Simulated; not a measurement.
**Os-Ru stack of (111) layers: electron–phonon coupling and resistivity**

How good a conductor is Os-Ru stack of (111) layers when only phonons scatter, and how much computing does the answer need?

Method: DFT PBEsol, scalar-relativistic, plane waves, PAW.

### 1. Set-up

The cell holds 2 atoms: 1 Os and 1 Ru. Cell: a = 2.673 Å, b = 2.673 Å, c = 13.182 Å, α = 90.0°, β = 90.0°, γ = 120.0°. Vacuum lies along c.

### 2. Rough relaxation

Large forces or a large pressure at the start call for a first relaxation with loose thresholds.

Input file input.yaml:

```yaml
crystal:
  lattice:
    - [2.67272, 0.0, 0.0]
    - [-1.33636, 2.31465, 0.0]
    - [0.0, 0.0, 13.18227]
  atoms:
    - { symbol: Os, position: [0.0, 0.0, 0.41722709] }
    - { symbol: Ru, position: [0.33333333, 0.66666667, 0.58277291] }
  periodic: [true, true, false]
kpoints:
  mp_grid: { grid: [9, 9, 1] }
hamiltonian:
  xc: pbesol
scf:
  occupations: { method: gaussian, width: 0.1 }
output:
  forces: true
  stress: true
  eigenvalues: true
relax:
  adjacent_minimum: "off"
  f_tol: 0.05
  max_steps: 80
  cell: { stress_2d_tol: 0.02 }
```

On the command line:

```console
dft run input.yaml --threads 4 --pin off --max-ram 16384MiB --backend cpu --events-out ev --progress --plain --runs-dir out
```

Numbers of over 12 decimals in the logs are rounded to 6 here.

What it wrote:

```text
Warning: crystal.periodic: the lattice vector that does not repeat stood 0.000° off the slab's normal, 13.182 Å along it as the deck builds it. The run solves the slab on a vector along the normal, 28.165 Å long, with every atom where it was (on the deck's vector they left 11.00 Å outside them, and the widest stretch free of ions among them is 2.18 Å). A fractional position that the run reports is one of the run's ce [...]
The last accepted step is kept in <dir> (removed where the run ends without a failure and the disk answers)
crystal.periodic: the lattice vector that does not repeat stood 0.000° off the slab's normal, 13.182 Å along it as the deck builds it. The run solves the slab on a vector along the normal, 28.165 Å long, with every atom where it was (on the deck's vector they left 11.00 Å outside them, and the widest stretch free of ions among them is 2.18 Å). A fractional position that the run reports is one of the run's cell, which [...]
Engine: dft, aarch64-unknown-linux-gnu
Pseudopotentials: kind: paw
Pseudopotential: Os, paw, valence charge 16, recommended cutoff 420 eV (normal), Os.paw
Pseudopotential: Ru, paw, valence charge 16, recommended cutoff 420 eV (normal), Ru.paw
Functional definition: PBEsol
  exchange = pbesol_x
  correlation = pbesol_c
Crystal: 2 atoms, lattice volume = 174.237 Å³
Basis set: ecut = 420 eV, 3485 PW (Γ), exchange–correlation on 36×36×384 points (8 copies of the dense FFT grid, shifted against one another)
Bands: 20, of which v1, the nominal top of the filled ones, is band 16 counted from 1 (15 counted from 0)
Symmetry: 6 space group operations
Space group: P3m1 (ITA 156), of the structure as read, at distance tolerance 5.6e-5 Å
k-points: 12 of 81 (time reversal used)
Non-local potential: Os, projectors of the file, l = 0: 3, l = 1: 2, l = 2: 2, l = 3: 1
Non-local potential: Ru, projectors of the file, l = 0: 3, l = 1: 2, l = 2: 2, l = 3: 1
PAW form: soft (Blöchl's): semilocal exchange-correlation on the pseudo side does not see the compensation charge
PAW frozen core: Os, regenerated for the run's functional, and the local potential with it (the file was generated under x = pbe(κ = 0.804, μ = 0.219515), c = pbe(β = 0.066725))
PAW frozen core: Ru, regenerated for the run's functional, and the local potential with it (the file was generated under x = pbe(κ = 0.804, μ = 0.219515), c = pbe(β = 0.066725))
PAW one-centre angular grid: Os, 590 points (default); XC on 64 Gauss nodes
PAW one-centre angular grid: Ru, 590 points (default); XC on 64 Gauss nodes
Initial density: superposition of atomic densities (neutral atoms: chi_scale 0, normalization atom), corrected by the library's trained network
Initial wavefunctions: pseudopotential atomic-orbital guess
Functional: x = pbesol(κ = 0.804, μ = 0.123457), c = pbesol(β = 0.046)
SCF iter   1: F=—  HF=-17065.073116 eV  |F-HF|=—  |Δ(HF+E_count)|=         —  Δρ=9.77e-3  dr2=1.63e0  ethr=1.77e-3  ⟨swp⟩=12.5  Hψ=1999  notcnv=0
preconditioner: auto → LDOS  [metal: Δε(μ)=0.050 eV  Ē_g=5.153 eV  σ=0.100 eV  W_gap=0.28  n_scr=18 (ndim 8)  ℏωp=11.3 eV  f_vac=0.766  D(μ)=3.87/eV (n_scr^D=16)  β→1.0]
SCF iter   2: F=—  HF=-17065.032655 eV  |F-HF|=—  |Δ(HF+E_count)|=   4.05e-2  Δρ=6.27e-3  dr2=8.10e-2  ethr=1.77e-3  ⟨swp⟩=3.6  Hψ=497  notcnv=0  defer=2
SCF iter   3: F=—  HF=-17065.027730 eV  |F-HF|=—  |Δ(HF+E_count)|=   4.93e-3  Δρ=2.09e-3  dr2=8.86e-2  ethr=2.53e-4  ⟨swp⟩=3.8  Hψ=596  notcnv=0  defer=2
SCF iter   4: F=—  HF=-17065.024547 eV  |F-HF|=—  |Δ(HF+E_count)|=   3.18e-3  Δρ=7.86e-4  dr2=5.06e-3  ethr=2.53e-4  ⟨swp⟩=1.6  Hψ=256  notcnv=0  defer=2
SCF iter   5: F=—  HF=-17065.026319 eV  |F-HF|=—  |Δ(HF+E_count)|=   1.77e-3  Δρ=6.70e-4  dr2=2.11e-3  ethr=1.58e-5  ⟨swp⟩=3.4  Hψ=488  notcnv=0  defer=2
SCF iter   6: F=—  HF=-17065.025923 eV  |F-HF|=—  |Δ(HF+E_count)|=   3.96e-4  Δρ=1.74e-4  dr2=1.67e-4  ethr=6.60e-6  ⟨swp⟩=3.1  Hψ=411  notcnv=0  defer=2
SCF iter   7: F=—  HF=-17065.025911 eV  |F-HF|=—  |Δ(HF+E_count)|=   1.21e-5  Δρ=4.75e-5  dr2=8.86e-6  ethr=5.23e-7  ⟨swp⟩=3.4  Hψ=539  notcnv=0  defer=2
SCF iter   8: F=—  HF=-17065.025907 eV  |F-HF|=—  |Δ(HF+E_count)|=   3.76e-6  Δρ=2.09e-5  dr2=8.15e-7  ethr=2.77e-8  ⟨swp⟩=4.0  Hψ=589  notcnv=0  defer=2
SCF iter   9: F=—  HF=-17065.025909 eV  |F-HF|=—  |Δ(HF+E_count)|=   1.43e-6  Δρ=8.15e-6  dr2=1.25e-7  ethr=2.55e-9  ⟨swp⟩=3.5  Hψ=570  notcnv=0  defer=2
SCF iter  10: F=-17065.025909 eV  HF=-17065.025909 eV  |F-HF|=2.42e-9  |Δ(HF+E_count)|=   1.32e-7  Δρ=4.08e-6  dr2=3.33e-8  ethr=3.13e-10  ⟨swp⟩=12.8  Hψ=1524  notcnv=0
SCF 1 converged in 10 iterations: F = -17065.025909 eV  dr2 = 3.33e-8
  greatest PAW one-centre occupation: 1.000 electrons in one spin orbital (limit 2), on the Os atom at site 0 (counted from 0), in its partial waves of l = 0
relax step   1: F+E_penalty+E_count = -17065.02590865 eV  Δ(F+E_penalty+E_count) = +0.000e0 eV  max|allowed force component| = 1.624e0 eV/Å  Δτ_max = 0.0000 Å  P = -9.294 N/m  Ω = 174.237 Å³  fix = [c, alpha, beta]  reactions: c -0.000 N/m  (10 SCF iters, dr2 threshold 1.00e-7 eV, accepted)
Crystal: 2 atoms, lattice volume = 163.024 Å³
Basis set: ecut = 420 eV, 3269 PW (Γ), exchange–correlation on 36×36×384 points (8 copies of the dense FFT grid, shifted against one another)
Initial density: handed on by an earlier stage of this run
Initial wavefunctions: those handed on with the density
iter 1 solved again at ethr=9.27e-4 eV; its pass at ethr=3.10e-3 eV (dr2=2.97e-1 eV) is discarded
SCF iter   1: F=—  HF=-17064.926150 eV  |F-HF|=—  |Δ(HF+E_count)|=         —  Δρ=9.55e-3  dr2=3.01e-1  ethr=9.27e-4  ⟨swp⟩=2.0  Hψ=2302  notcnv=0
preconditioner: auto → LDOS  [metal: Δε(μ)=0.093 eV  Ē_g=6.344 eV  σ=0.100 eV  W_gap=0.42  n_scr=18 (ndim 8)  ℏωp=11.6 eV  f_vac=0.777  D(μ)=2.99/eV (n_scr^D=16)  β→1.0]
SCF iter   2: F=—  HF=-17064.940005 eV  |F-HF|=—  |Δ(HF+E_count)|=   1.39e-2  Δρ=8.85e-3  dr2=3.06e-1  ethr=9.27e-4  ⟨swp⟩=4.5  Hψ=678  notcnv=0
SCF iter   3: F=—  HF=-17064.878616 eV  |F-HF|=—  |Δ(HF+E_count)|=   6.14e-2  Δρ=2.00e-3  dr2=6.61e-3  ethr=9.27e-4  ⟨swp⟩=3.2  Hψ=606  notcnv=0  defer=2
SCF iter   4: F=—  HF=-17064.880726 eV  |F-HF|=—  |Δ(HF+E_count)|=   2.11e-3  Δρ=9.87e-4  dr2=1.38e-3  ethr=2.07e-5  ⟨swp⟩=4.0  Hψ=609  notcnv=0  defer=2
SCF iter   5: F=—  HF=-17064.880463 eV  |F-HF|=—  |Δ(HF+E_count)|=   2.62e-4  Δρ=2.42e-4  dr2=1.23e-4  ethr=4.32e-6  ⟨swp⟩=4.0  Hψ=585  notcnv=0  defer=2
SCF iter   6: F=—  HF=-17064.880481 eV  |F-HF|=—  |Δ(HF+E_count)|=   1.78e-5  Δρ=9.37e-5  dr2=1.04e-5  ethr=3.85e-7  ⟨swp⟩=3.4  Hψ=524  notcnv=0  defer=2
[...]
SCF iter   7: F=—  HF=-17065.180869 eV  |F-HF|=—  |Δ(HF+E_count)|=   1.10e-5  Δρ=3.36e-5  dr2=1.01e-5  ethr=7.23e-8  ⟨swp⟩=2.9  Hψ=377  notcnv=0  defer=2
SCF iter   8: F=—  HF=-17065.180872 eV  |F-HF|=—  |Δ(HF+E_count)|=   2.57e-6  Δρ=1.79e-5  dr2=5.95e-7  ethr=3.16e-8  ⟨swp⟩=3.3  Hψ=452  notcnv=0  defer=2
SCF iter   9: F=—  HF=-17065.180876 eV  |F-HF|=—  |Δ(HF+E_count)|=   4.28e-6  Δρ=3.55e-6  dr2=4.77e-8  ethr=1.86e-9  ⟨swp⟩=3.8  Hψ=574  notcnv=0  defer=2
SCF iter  10: F=—  HF=-17065.180876 eV  |F-HF|=—  |Δ(HF+E_count)|=   5.79e-8  Δρ=1.36e-6  dr2=4.51e-9  ethr=1.49e-10  ⟨swp⟩=3.8  Hψ=528  notcnv=0  defer=2
SCF iter  11: F=—  HF=-17065.180876 eV  |F-HF|=—  |Δ(HF+E_count)|=   6.09e-9  Δρ=3.03e-7  dr2=1.61e-10  ethr=1.41e-11  ⟨swp⟩=4.0  Hψ=583  notcnv=0  defer=2
SCF iter  12: F=—  HF=-17065.180876 eV  |F-HF|=—  |Δ(HF+E_count)|=   1.71e-9  Δρ=7.06e-8  dr2=7.92e-12  ethr=1.00e-12  ⟨swp⟩=4.1  Hψ=544  notcnv=0  defer=2
SCF iter  13: F=-17065.180876 eV  HF=-17065.180876 eV  |F-HF|=7.28e-11  |Δ(HF+E_count)|=  1.82e-10  Δρ=1.28e-8  dr2=2.15e-13  ethr=1.00e-12  ⟨swp⟩=15.6  Hψ=2006  notcnv=0
SCF 3 converged in 13 iterations: F = -17065.180876 eV  dr2 = 2.15e-13
relax step   3: F+E_penalty+E_count = -17065.18087635 eV  Δ(F+E_penalty+E_count) = -1.550e-1 eV  max|allowed force component| = 4.682e-1 eV/Å  Δτ_max = 0.0502 Å  P = -1.746 N/m  Ω = 170.563 Å³  energy of the carried Pulay correction = +2.004e-4 eV  fix = [c, alpha, beta]  reactions: c -0.000 N/m  (13 SCF iters, accepted)
[...]
relax step   4: F+E_penalty+E_count = -17065.19115142 eV  Δ(F+E_penalty+E_count) = -1.028e-2 eV  max|allowed force component| = 1.166e-1 eV/Å  Δτ_max = 0.0161 Å  P = +0.408 N/m  Ω = 170.039 Å³  energy of the carried Pulay correction = +2.294e-4 eV  fix = [c, alpha, beta]  reactions: c +0.000 N/m  (7 SCF iters, dr2 threshold 2.00e-7 eV, accepted)
[...]
relax step   5: F+E_penalty+E_count = -17065.19263612 eV  Δ(F+E_penalty+E_count) = -1.485e-3 eV  max|allowed force component| = 2.356e-2 eV/Å  Δτ_max = 0.0074 Å  P = +0.644 N/m  Ω = 170.442 Å³  energy of the carried Pulay correction = +2.071e-4 eV  fix = [c, alpha, beta]  reactions: c +0.000 N/m  (7 SCF iters, dr2 threshold 2.00e-7 eV, accepted)
[...]
relax step   6: F+E_penalty+E_count = -17065.19355828 eV  Δ(F+E_penalty+E_count) = -9.222e-4 eV  max|allowed force component| = 2.518e-2 eV/Å  Δτ_max = 0.0086 Å  P = +0.130 N/m  Ω = 171.539 Å³  energy of the carried Pulay correction = +1.468e-4 eV  fix = [c, alpha, beta]  reactions: c +0.000 N/m  (7 SCF iters, dr2 threshold 2.00e-7 eV, accepted)
[...]
relax step   7: F+E_penalty+E_count = -17065.19358651 eV  Δ(F+E_penalty+E_count) = -2.823e-5 eV  max|allowed force component| = 3.044e-3 eV/Å  Δτ_max = 0.0012 Å  P = -0.011 N/m  Ω = 171.558 Å³  energy of the carried Pulay correction = +1.458e-4 eV  fix = [c, alpha, beta]  reactions: c -0.000 N/m  (6 SCF iters, dr2 threshold 2.85e-8 eV, accepted)
Initial wavefunctions: pseudopotential atomic-orbital guess (no wavefunctions were taken with the density)
iter 1 solved again at ethr=1.38e-6 eV; its pass at ethr=3.10e-3 eV (dr2=4.42e-4 eV) is discarded
SCF iter   1: F=—  HF=-17065.193435 eV  |F-HF|=—  |Δ(HF+E_count)|=         —  Δρ=1.64e-5  dr2=1.08e-7  ethr=1.38e-6  ⟨swp⟩=5.8  Hψ=3116  notcnv=0
eigensolver tolerance schedule: the retry pair's looser diagonalisation over-reported the residual by 4082.14 of it (diagonalisation noise at an unbounded share of the residual, at the tolerance the schedule requests for it); recorded, not acted on — ethr = c·dr2/N_el stays at c = 1.0e-1
SCF iter   2: F=—  HF=-17065.193419 eV  |F-HF|=—  |Δ(HF+E_count)|=   1.59e-5  Δρ=8.34e-6  dr2=2.01e-7  ethr=3.38e-10  ⟨swp⟩=6.7  Hψ=1038  notcnv=0
SCF iter   3: F=—  HF=-17065.193419 eV  |F-HF|=—  |Δ(HF+E_count)|=   3.08e-8  Δρ=1.98e-6  dr2=1.25e-8  ethr=3.38e-10  ⟨swp⟩=3.4  Hψ=543  notcnv=0
SCF iter   4: F=—  HF=-17065.193419 eV  |F-HF|=—  |Δ(HF+E_count)|=   2.45e-8  Δρ=7.59e-7  dr2=3.37e-9  ethr=3.92e-11  ⟨swp⟩=3.5  Hψ=581  notcnv=0
SCF iter   5: F=—  HF=-17065.193419 eV  |F-HF|=—  |Δ(HF+E_count)|=   3.07e-9  Δρ=3.07e-7  dr2=7.85e-10  ethr=1.05e-11  ⟨swp⟩=2.8  Hψ=415  notcnv=0
SCF iter   6: F=—  HF=-17065.193419 eV  |F-HF|=—  |Δ(HF+E_count)|=   2.27e-9  Δρ=1.10e-7  dr2=1.13e-10  ethr=2.45e-12  ⟨swp⟩=2.2  Hψ=347  notcnv=0
SCF iter   7: F=—  HF=-17065.193419 eV  |F-HF|=—  |Δ(HF+E_count)|=  6.55e-10  Δρ=3.65e-8  dr2=6.39e-12  ethr=1.00e-12  ⟨swp⟩=1.8  Hψ=318  notcnv=0
SCF iter   8: F=-17065.193419 eV  HF=-17065.193419 eV  |F-HF|=1.82e-11  |Δ(HF+E_count)|=  1.82e-11  Δρ=1.32e-8  dr2=3.22e-13  ethr=1.00e-12  ⟨swp⟩=15.0  Hψ=1941  notcnv=0
SCF 8 converged in 8 iterations: F = -17065.193419 eV  dr2 = 3.22e-13
relax step   8: F+E_penalty+E_count = -17065.19341949 eV  Δ(F+E_penalty+E_count) = +1.670e-4 eV  max|allowed force component| = 2.983e-3 eV/Å  Δτ_max = 0.0000 Å  P = -0.004 N/m  Ω = 171.558 Å³  fix = [c, alpha, beta]  reactions: c -0.000 N/m  stress off target by 3.93e-3 N/m on what of the cell is left free  SCF on the basis re-selected at this cell (its energy is not comparable with the rows above)  (8 SCF iters)
basis re-selected at this cell: Δ(F+E_penalty+E_count) = +1.670e-4 eV, ΔP = +0.007 N/m vs the last step (what re-selecting the basis moved, of the pressure what is left beyond the Pulay correction that the steps carried, after the strain that the cell walked since its last selection, with what the two solves' SCF thresholds leave and, on support functions, any second-order correction that the steps lacked; it is no m [...]
SCF converged after 8 iterations
Free energy (F): -17065.193419 eV
Harris-Foulkes:  -17065.193419 eV  (|F-HF|=1.82e-11)
Internal energy: -17065.171968 eV  (E = F + TS)
E sigma→0 (E₀):  -17065.182694 eV
Entropy (-TS):   -0.021452 eV (-10.726 meV/atom)
Fermi energy:    -5.094639 eV
--- Per-component energies (eV) ---
  E_band       = -1071.368453
  E_kinetic    = 1075.641494
  E_local      = -89960.099925  (includes V_loc(G=0)·N_el)
  E_nonlocal   = 347.891302
  E_hartree    = 44210.067465
  E_xc         = -452.642345
  E_vxc        = -519.667718  (∫ρ·V_xc dr)
  E_paw        = -12279.921845  (= ΣΔE_a)
  E_vpaw       = -435.268249  (= ΣTr[D̂ρ^β])
  E_aug_tail   = -0.000279  (compensation charges beyond the density's cutoff)
  E_ewald      = 39993.390936
  E_core_change = 0.501229  (= ΣΔE_core)
  E_smearing   = -0.021452  (= −TS)
  E_closure    = -0.000000  (closes the sum)
  Σ components = -17065.193419   (vs F -17065.193419, Δ=0.00e0)
--- Forces (eV/Å), atoms counted from 1 ---
  atom   1  Os     0.00000000    -0.00000000     0.00298281
  atom   2  Ru     0.00000000     0.00000000    -0.00298308
  max |Σ_I F_I| component: 2.71e-7 eV/Å
--- 2D stress c σ (N/m, compression-positive) ---
       -0.003927       0.000000      -0.000000
        0.000000      -0.003927      -0.000000
       -0.000000      -0.000000      -0.000000
  P = ½ c Tr σ = -0.0039 N/m
--- Band table (eV; the first three rows and the last of 12) ---
  k-point 0: bands = [... 12 lower, -7.9982, -7.7402, -7.7402, -6.8022, -5.2975, -5.2975, -4.4509, -3.5047]
  k-point 1: bands = [... 12 lower, -7.8156, -7.7060, -7.4285, -6.8213, -5.7669, -5.4031, -4.8788, -3.4616]
  k-point 2: bands = [... 12 lower, -7.8283, -7.2331, -7.1623, -6.3864, -6.1122, -5.1484, -4.0085, -3.4232]
  k-point 11: bands = [... 12 lower, -8.0455, -7.7071, -7.3935, -5.0690, -4.2959, -3.9860, 1.8551, 3.4606]
--- Relaxed structure (7 steps of the walk, 6 accepted, 1 SCFs on fresh bases) ---
  F+E_penalty+E_count = -17065.19341949 eV   max|allowed force component| = 2.983e-3 eV/Å   (the final SCF, on the basis selected at the relaxed cell)
  cell:  # Å, volume = 171.5579 Å³
    - [2.652093, -7.634998249779995e-19, 0]
    - [-1.326046, 2.296780, 0]
    - [0, 0, 28.164539]
  atoms:
    - { symbol: Os, position: [-1.3488575787753502e-17, 1.8503717008154228e-17, 0.198162] }
    - { symbol: Ru, position: [0.333333, 0.666667, 0.269883] }
```

Elapsed: 16 s, on 4 threads of Arm Neoverse V1, shared host; peak memory 0.45 GiB; 58 s of CPU time.

Relaxation path:

```
step  energy less that of the first step (eV)  largest force component (eV/Å)  volume (Å³)
   1                                   0.0000                          1.6243       174.24
   2                                   0.1454                          2.8687       163.02
   3                                  -0.1550                          0.4682       170.56
   4                                  -0.1652                          0.1166       170.04
   5                                  -0.1667                          0.0236       170.44
   6                                  -0.1676                          0.0252       171.54
   7                                  -0.1677                          0.0030       171.56
  8*                                  -0.1675                          0.0030       171.56
```

Relaxation steps marked * repeat the geometry before them on a plane-wave basis chosen anew for their cell, so energy and pressure can jump there. Relaxation step 2 was tried and not accepted.

The run keeps the 6 symmetry operations that it works with, so distortions that break them were not tested.

```
cell as run  before  after  change
      a (Å)   2.673  2.652  -0.8 %
      b (Å)   2.673  2.652  -0.8 %
```

The atoms that moved most (Å, along periodic axes as changes of fractional coordinates times the final cell, across vacuum about the mean position):

```
atom     dx     dy      dz  length
 Os1  0.000  0.000   0.081   0.081
 Ru2  0.000  0.000  -0.081   0.081
```

Final coordinates:

```xyz
2
Lattice="2.6521 0.0000 0.0000 -1.3260 2.2968 0.0000 0.0000 0.0000 28.1645" Properties=species:S:1:pos:R:3
Os    0.0000    0.0000    5.5811
Ru    0.0000    1.5312    7.6011
```

This step gave:

```
metallic on mesh  : yes
gap on the k-mesh : 0 eV
```

The relaxation ends with a largest force component of 0.0030 eV/Å.

(Continued in part 2 of 4.)

[Logs are printed without paths, hosts, clocks, repeated set-up lines and the standing remarks that a program may print on its own settings, such as how far it seeks lower states.]

[Hosts, paths, dates, database ids (printed as entryN), source tags and the programs' standing remarks are cut or masked in the printed files.]
